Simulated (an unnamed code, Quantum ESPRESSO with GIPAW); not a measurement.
# Si4B2Ca5O16: from melt to NMR spectrum

Aim: build a small model, relax it by DFT, and compute the NMR parameters of every atom, sorted by its surroundings. The system is a borosilicate glass of 27 atoms, Si4B2Ca5O16. Measured values for like units in real glasses exist for 11B in B[3]; they stand at the end.

### 1. Electric field gradients

Nuclei with spin above ½ feel the field gradient, which sets the width and offset of their lines. It is a ground-state property, so one SCF run gives it.

This step: DFT, PBE, plane waves, PAW, scalar-relativistic, field gradients; PAW set soft_1, on the relaxed atoms.

File input.yaml:

```yaml
crystal:
  lattice:
    - [7.12662909, -0.39199934, -0.17050551]
    - [-0.39199934, 7.50663179, 0.27622189]
    - [-0.17050551, 0.27622189, 7.02453593]
  atoms:
    - { symbol: Si, position: [0.04624928, 1.00966313, 0.94450932] }
    - { symbol: Si, position: [0.18773245, 0.68213748, 0.17070061] }
    - { symbol: Si, position: [0.93265585, 0.30134979, 0.19190721] }
    - { symbol: Si, position: [0.32090705, 0.20968802, 0.70099003] }
    - { symbol: B, position: [0.74382564, 0.72139158, 0.56416413] }
    - { symbol: B, position: [0.62551681, 0.20866755, 0.96530881] }
    - { symbol: Ca, position: [0.02629509, 0.96353817, 0.44165208] }
    - { symbol: Ca, position: [0.86818639, 0.35129953, 0.6714395] }
    - { symbol: Ca, position: [0.26740895, 0.66041274, 0.70216199] }
    - { symbol: Ca, position: [0.53090793, 0.99069699, 0.38011067] }
    - { symbol: Ca, position: [0.66387763, 0.77937066, -0.01023781] }
    - { symbol: O, position: [0.06402889, 0.4869722, 0.21906561] }
    - { symbol: O, position: [0.77371073, 0.34267258, 0.01555733] }
    - { symbol: O, position: [0.25080787, 0.77703479, 0.3679683] }
    - { symbol: O, position: [0.31855306, 0.14873877, 0.48813594] }
    - { symbol: O, position: [0.83980783, 0.21679458, 0.38800896] }
    - { symbol: O, position: [0.05883782, 0.1455251, 0.12197738] }
    - { symbol: O, position: [0.35347607, 0.67000575, 0.02718953] }
    - { symbol: O, position: [0.18817804, 0.36551808, 0.72801122] }
    - { symbol: O, position: [0.02183485, 0.80630335, 0.05702253] }
    - { symbol: O, position: [0.91042711, 0.66101253, 0.64540983] }
    - { symbol: O, position: [0.74485123, 0.79228498, 0.37460543] }
    - { symbol: O, position: [0.54169315, 0.26253339, 0.78688253] }
    - { symbol: O, position: [0.58261468, 0.05706863, 0.07004949] }
    - { symbol: O, position: [0.87399537, 0.0397259, 0.79488225] }
    - { symbol: O, position: [0.58576964, 0.72919465, 0.67056099] }
    - { symbol: O, position: [0.24282462, 0.02096109, 0.83094614] }
  symmetry: { detect: false }
kpoints:
  mp_grid: { grid: [2, 2, 2] }
scf:
  occupations: { method: fixed }
hamiltonian:
  xc: pbe
  pseudopotentials: { kind: paw, frozen_core: stored, paw: { folder: soft_1 } }
output:
  forces: true
  stress: true
  efg: { quadrupole_moments_barn: { B: 0.04059, Ca: -0.0408, O: -0.02558 } }
  write_density: true
  write_potential: true
  elf: true
  volumetric_format: npy
```

On the command line:

```
$ dft run input.yaml --threads 4 --pin off --max-ram 14336MiB --backend cpu --events-out ev --progress --plain --runs-dir out
```

What it wrote:

```text
[... set-up, SCF cycles and energies left out ...]
--- PAW observables at the nuclei: V_zz in 10²¹ V/m², potentials from the cell's mean, atoms counted from 1 ---
  atom   1  Si V_zz =    -2.784417   η = 0.7500   by run symmetry: not_imposed
            electrostatic potential = -1355.717682 V   contact ρ = none
  atom   2  Si V_zz =    -3.750303   η = 0.8538   by run symmetry: not_imposed
            electrostatic potential = -1355.869428 V   contact ρ = none
  atom   3  Si V_zz =    -2.415305   η = 0.7122   by run symmetry: not_imposed
            electrostatic potential = -1355.339833 V   contact ρ = none
  atom   4  Si V_zz =    -3.523826   η = 0.9355   by run symmetry: not_imposed
            electrostatic potential = -1356.217290 V   contact ρ = none
  atom   5  B  V_zz =    +2.547554   η = 0.0251   by run symmetry: not_imposed   C_q = +2.5003 MHz
            electrostatic potential = -322.182638 V   contact ρ = none
  atom   6  B  V_zz =    +2.469771   η = 0.5201   by run symmetry: not_imposed   C_q = +2.4240 MHz
            electrostatic potential = -320.873505 V   contact ρ = none
  atom   7  Ca V_zz =    +5.292116   η = 0.5289   by run symmetry: not_imposed   C_q = -5.2209 MHz
            electrostatic potential = -2212.928092 V   contact ρ = none
  atom   8  Ca V_zz =    -2.779934   η = 0.3822   by run symmetry: not_imposed   C_q = +2.7425 MHz
            electrostatic potential = -2213.087795 V   contact ρ = none
  atom   9  Ca V_zz =    +3.590707   η = 0.0795   by run symmetry: not_imposed   C_q = -3.5424 MHz
            electrostatic potential = -2213.075681 V   contact ρ = none
  atom  10  Ca V_zz =    -6.721293   η = 0.5716   by run symmetry: not_imposed   C_q = +6.6308 MHz
            electrostatic potential = -2213.558569 V   contact ρ = none
  atom  11  Ca V_zz =    +3.213167   η = 0.2959   by run symmetry: not_imposed   C_q = -3.1699 MHz
            electrostatic potential = -2212.642555 V   contact ρ = none
  atom  12  O  V_zz =   +10.517210   η = 0.0730   by run symmetry: not_imposed   C_q = -6.5051 MHz
            electrostatic potential = -619.754236 V   contact ρ = none
  atom  13  O  V_zz =    +7.750539   η = 0.0487   by run symmetry: not_imposed   C_q = -4.7939 MHz
            electrostatic potential = -619.297455 V   contact ρ = none
  atom  14  O  V_zz =    +5.609210   η = 0.1278   by run symmetry: not_imposed   C_q = -3.4694 MHz
            electrostatic potential = -620.723852 V   contact ρ = none
  atom  15  O  V_zz =    +4.133163   η = 0.4723   by run symmetry: not_imposed   C_q = -2.5565 MHz
            electrostatic potential = -621.192063 V   contact ρ = none
  atom  16  O  V_zz =    +5.006289   η = 0.1830   by run symmetry: not_imposed   C_q = -3.0965 MHz
            electrostatic potential = -620.485569 V   contact ρ = none
  atom  17  O  V_zz =    +8.913944   η = 0.2731   by run symmetry: not_imposed   C_q = -5.5135 MHz
            electrostatic potential = -619.393243 V   contact ρ = none
  atom  18  O  V_zz =    +5.561567   η = 0.3857   by run symmetry: not_imposed   C_q = -3.4399 MHz
            electrostatic potential = -621.111549 V   contact ρ = none
  atom  19  O  V_zz =    +5.144767   η = 0.4507   by run symmetry: not_imposed   C_q = -3.1821 MHz
            electrostatic potential = -620.864724 V   contact ρ = none
  atom  20  O  V_zz =    +8.243666   η = 0.5439   by run symmetry: not_imposed   C_q = -5.0989 MHz
            electrostatic potential = -619.555683 V   contact ρ = none
  atom  21  O  V_zz =    -7.124680   η = 0.6473   by run symmetry: not_imposed   C_q = +4.4068 MHz
            electrostatic potential = -621.098861 V   contact ρ = none
  atom  22  O  V_zz =    -7.215970   η = 0.6336   by run symmetry: not_imposed   C_q = +4.4632 MHz
            electrostatic potential = -621.243649 V   contact ρ = none
  atom  23  O  V_zz =    +8.754610   η = 0.6529   by run symmetry: not_imposed   C_q = -5.4149 MHz
            electrostatic potential = -619.402139 V   contact ρ = none
  atom  24  O  V_zz =    -7.021209   η = 0.5892   by run symmetry: not_imposed   C_q = +4.3428 MHz
            electrostatic potential = -620.856817 V   contact ρ = none
  atom  25  O  V_zz =    +4.231447   η = 0.3504   by run symmetry: not_imposed   C_q = -2.6172 MHz
            electrostatic potential = -620.883459 V   contact ρ = none
  atom  26  O  V_zz =    +5.489803   η = 0.9660   by run symmetry: not_imposed   C_q = -3.3956 MHz
            electrostatic potential = -621.064310 V   contact ρ = none
  atom  27  O  V_zz =    +6.632495   η = 0.8378   by run symmetry: not_imposed   C_q = -4.1023 MHz
            electrostatic potential = -619.719790 V   contact ρ = none
--- Band table (eV; the first three rows and the last of 8) ---
  k-point 0: bands = ["-34.1356", "-33.9655", "-33.8380", "-33.8030", "-33.4191", "-15.9140", "-15.5147", "-15.4205", "-15.3829", "-15.3367", "-15.2645", "-15.2564", "-15.2061", "-15.1239", "-15.0171", "-14.9907", "-14.9536", "-14.8846", "-14.8431", "-14.7281", "-14.6834", "-14.6111", "-14.5409", "-14.3643", "-14.0859", "-14.0398", "-13.1572", "-12.8463", "-12.7370", "-12.5722", "-12.5435", "-12.4132", "-12.0859", "- [...]
  k-point 1: bands = ["-34.1356", "-33.9655", "-33.8380", "-33.8030", "-33.4191", "-15.9806", "-15.5329", "-15.4440", "-15.3855", "-15.3137", "-15.2996", "-15.2651", "-15.2141", "-15.0459", "-15.0189", "-14.9638", "-14.9280", "-14.8775", "-14.7939", "-14.7380", "-14.6322", "-14.6193", "-14.5339", "-14.3530", "-14.1131", "-14.0668", "-13.1228", "-12.8810", "-12.7509", "-12.5352", "-12.4714", "-12.4036", "-12.1114", "- [...]
  k-point 2: bands = ["-34.1356", "-33.9655", "-33.8382", "-33.8029", "-33.4191", "-15.8999", "-15.4915", "-15.4765", "-15.3971", "-15.3149", "-15.2940", "-15.2545", "-15.2159", "-15.1244", "-15.0224", "-14.9974", "-14.9178", "-14.8739", "-14.8011", "-14.7331", "-14.7108", "-14.5923", "-14.5295", "-14.4721", "-14.0804", "-13.9063", "-13.1425", "-12.8740", "-12.8308", "-12.5538", "-12.4704", "-12.4558", "-12.0605", "- [...]
  k-point 7: bands = ["-34.1356", "-33.9653", "-33.8382", "-33.8030", "-33.4193", "-15.9288", "-15.7099", "-15.4878", "-15.3989", "-15.3058", "-15.2134", "-15.1753", "-15.1681", "-15.0697", "-14.9812", "-14.9534", "-14.9007", "-14.8379", "-14.8311", "-14.7782", "-14.7229", "-14.6199", "-14.5689", "-14.3397", "-14.1936", "-13.9207", "-12.9391", "-12.8837", "-12.7827", "-12.5984", "-12.4823", "-12.4173", "-12.0829", "- [...]
```

Run time: 11 s. Hardware: 4 threads of Arm Neoverse V1, shared host; peak memory 1.2 GiB; 41 s of CPU time.

The largest coupling is 6.6 MHz, on Ca10 (Ca[6]).

### 2. Ground state in pw.x

The magnetic response is built on the occupied wave functions of its own program, converged tightly since errors pass straight into the currents.

A patched development version of Quantum ESPRESSO. The PAW files were made with ld1.x from the pslibrary 1.0.0 recipes, with GIPAW reconstruction switched on.

File scf.in:

```
&control
  calculation = 'scf'
  prefix = 'x'
  outdir = './tmp/'
  pseudo_dir = './'
/
&system
  ibrav = 0
  nat = 27
  ntyp = 4
  ecutwfc = 50
  ecutrho = 330
  nbnd = 84
  nosym = .true.
/
&electrons
  conv_thr = 1.0d-09
  mixing_beta = 0.7
  electron_maxstep = 100
/
ATOMIC_SPECIES
  Si 28.085 Si.pbe-n-kjpaw_psl.1.0.0-gipaw.UPF
  B 10.810 B.pbe-n-kjpaw_psl.1.0.0-gipaw.UPF
  Ca 40.078 Ca.pbe-spn-kjpaw_psl.1.0.0-gipaw.UPF
  O 15.999 O.pbe-n-kjpaw_psl.1.0.0-gipaw.UPF
CELL_PARAMETERS angstrom
  7.12662909 -0.39199934 -0.17050551
  -0.39199934 7.50663179 0.27622189
  -0.17050551 0.27622189 7.02453593
ATOMIC_POSITIONS crystal
  Si 0.04624928 1.00966313 0.94450932
  Si 0.18773245 0.68213748 0.17070061
  Si 0.93265585 0.30134979 0.19190721
  Si 0.32090705 0.20968802 0.70099003
  B 0.74382564 0.72139158 0.56416413
  B 0.62551681 0.20866755 0.96530881
  Ca 0.02629509 0.96353817 0.44165208
  Ca 0.86818639 0.35129953 0.67143950
  Ca 0.26740895 0.66041274 0.70216199
  Ca 0.53090793 0.99069699 0.38011067
  Ca 0.66387763 0.77937066 -0.01023781
  O 0.06402889 0.48697220 0.21906561
  O 0.77371073 0.34267258 0.01555733
  O 0.25080787 0.77703479 0.36796830
  O 0.31855306 0.14873877 0.48813594
  O 0.83980783 0.21679458 0.38800896
  O 0.05883782 0.14552510 0.12197738
  O 0.35347607 0.67000575 0.02718953
  O 0.18817804 0.36551808 0.72801122
  O 0.02183485 0.80630335 0.05702253
  O 0.91042711 0.66101253 0.64540983
  O 0.74485123 0.79228498 0.37460543
  O 0.54169315 0.26253339 0.78688253
  O 0.58261468 0.05706863 0.07004949
  O 0.87399537 0.03972590 0.79488225
  O 0.58576964 0.72919465 0.67056099
  O 0.24282462 0.02096109 0.83094614
K_POINTS automatic
  2 2 2 1 1 1
```

On the command line:

```
$ mpirun -np 4 pw.x -nk 2 -in scf.in > scf.out
```

What it wrote:

```text
bravais-lattice index     =            0
     lattice parameter (alat)  =      13.4916  a.u.
     unit-cell volume          =    2523.7893 (a.u.)^3
     number of atoms/cell      =           27
     number of atomic types    =            4
     number of electrons       =       168.00
     number of Kohn-Sham states=           84
     kinetic-energy cutoff     =      50.0000  Ry
     charge density cutoff     =     330.0000  Ry
     scf convergence threshold =      1.0E-09
     mixing beta               =       0.7000
     number of iterations used =            8  plain     mixing
     Exchange-correlation= SLA-PW-PBX-PBC
                           (   1   4   3   4   0   0   0)
[...]
Si                4.00    28.08500     Si( 1.00)
     B                 3.00    10.81000     B ( 1.00)
     Ca               10.00    40.07800     Ca( 1.00)
     O                 6.00    15.99900     O ( 1.00)

     No symmetry found
[...]
number of k points=     4
[...]
Dense  grid:   255419 G-vectors     FFT dimensions: (  80,  90,  80)

     Smooth grid:   120547 G-vectors     FFT dimensions: (  64,  64,  60)

     Check: negative core charge=   -0.000004

     Initial potential from superposition of free atoms

     starting charge     167.9729, renormalised to     168.0000
     Starting wfcs are  128 randomized atomic wfcs

     Self-consistent Calculation

     iteration #  1     ecut=    50.00 Ry     beta= 0.70
     Davidson diagonalization with overlap
     ethr =  1.00E-02,  avg # of iterations =  2.0

     total energy              =   -1541.74286159 Ry
     estimated scf accuracy    <       8.36391949 Ry

     iteration #  2     ecut=    50.00 Ry     beta= 0.70
     Davidson diagonalization with overlap
     ethr =  4.98E-03,  avg # of iterations =  6.0

     total energy              =   -1546.08349737 Ry
     estimated scf accuracy    <       7.03275679 Ry

     iteration #  3     ecut=    50.00 Ry     beta= 0.70
     Davidson diagonalization with overlap
     ethr =  4.19E-03,  avg # of iterations =  2.0

     total energy              =   -1545.38377845 Ry
     estimated scf accuracy    <       1.84919718 Ry

     iteration #  4     ecut=    50.00 Ry     beta= 0.70
     Davidson diagonalization with overlap
     ethr =  1.10E-03,  avg # of iterations =  6.8

     total energy              =   -1548.12906790 Ry
     estimated scf accuracy    <       2.49314189 Ry

     iteration #  5     ecut=    50.00 Ry     beta= 0.70
     Davidson diagonalization with overlap
     ethr =  1.10E-03,  avg # of iterations =  1.0

     total energy              =   -1548.04007195 Ry
     estimated scf accuracy    <       2.49260750 Ry

     iteration #  6     ecut=    50.00 Ry     beta= 0.70
     Davidson diagonalization with overlap
     ethr =  1.10E-03,  avg # of iterations =  1.0

     negative rho (up, down):  2.320E-04 0.000E+00

     total energy              =   -1546.50574955 Ry
     estimated scf accuracy    <       2.33749492 Ry

[...]
negative rho (up, down):  4.403E-04 0.000E+00

[...]
negative rho (up, down):  2.729E-04 0.000E+00

[...]
negative rho (up, down):  3.989E-06 0.000E+00

[...]
negative rho (up, down):  3.644E-06 0.000E+00

[...]
negative rho (up, down):  1.654E-06 0.000E+00

[...]
total energy              =   -1547.39854382 Ry
[...]
iteration # 38     ecut=    50.00 Ry     beta= 0.70
     Davidson diagonalization with overlap
     ethr =  4.68E-12,  avg # of iterations =  6.8

     negative rho (up, down):  3.758E-05 0.000E+00

     total energy              =   -1547.39854382 Ry
     estimated scf accuracy    <          2.1E-09 Ry

     iteration # 39     ecut=    50.00 Ry     beta= 0.70
     Davidson diagonalization with overlap
     ethr =  1.27E-12,  avg # of iterations =  5.2

     negative rho (up, down):  3.758E-05 0.000E+00

     total energy              =   -1547.39854382 Ry
     estimated scf accuracy    <          1.0E-09 Ry

     iteration # 40     ecut=    50.00 Ry     beta= 0.70
     Davidson diagonalization with overlap
     ethr =  6.21E-13,  avg # of iterations =  5.5

     negative rho (up, down):  3.758E-05 0.000E+00

     End of self-consistent calculation
     [one-electron energies left out]

!    total energy              =   -1547.39854382 Ry
     total all-electron energy =    -11635.165969 Ry
     estimated scf accuracy    <          4.1E-10 Ry

     The total energy is the sum of the following terms:
     one-electron contribution =    -443.16074377 Ry
     hartree contribution      =     308.28026576 Ry
     xc contribution           =    -213.23341232 Ry
     ewald contribution        =    -593.37784613 Ry
     one-center paw contrib.   =    -605.90680736 Ry

     convergence has been achieved in  40 iterations
[...]
JOB DONE.
```

Hardware: 4 MPI ranks.

[end of part 1 of 2]

[Banner, clock, file and message-heading lines were taken out of the pw.x and gipaw.x logs.]

[Logs are printed without paths, hosts, clocks, repeated set-up lines and the standing remarks that a program may print on its own settings, such as how far it seeks lower states.]

[Hosts, paths, dates, database ids (printed as entryN), source tags and the programs' standing remarks are cut or masked in the printed files.]

[Where a shifted k mesh is named, it is that of the shielding runs; field gradients and relaxations by the unnamed code can have run on the unshifted mesh.]

[This study's Quantum ESPRESSO runs used a patched development version (8.0dev).]
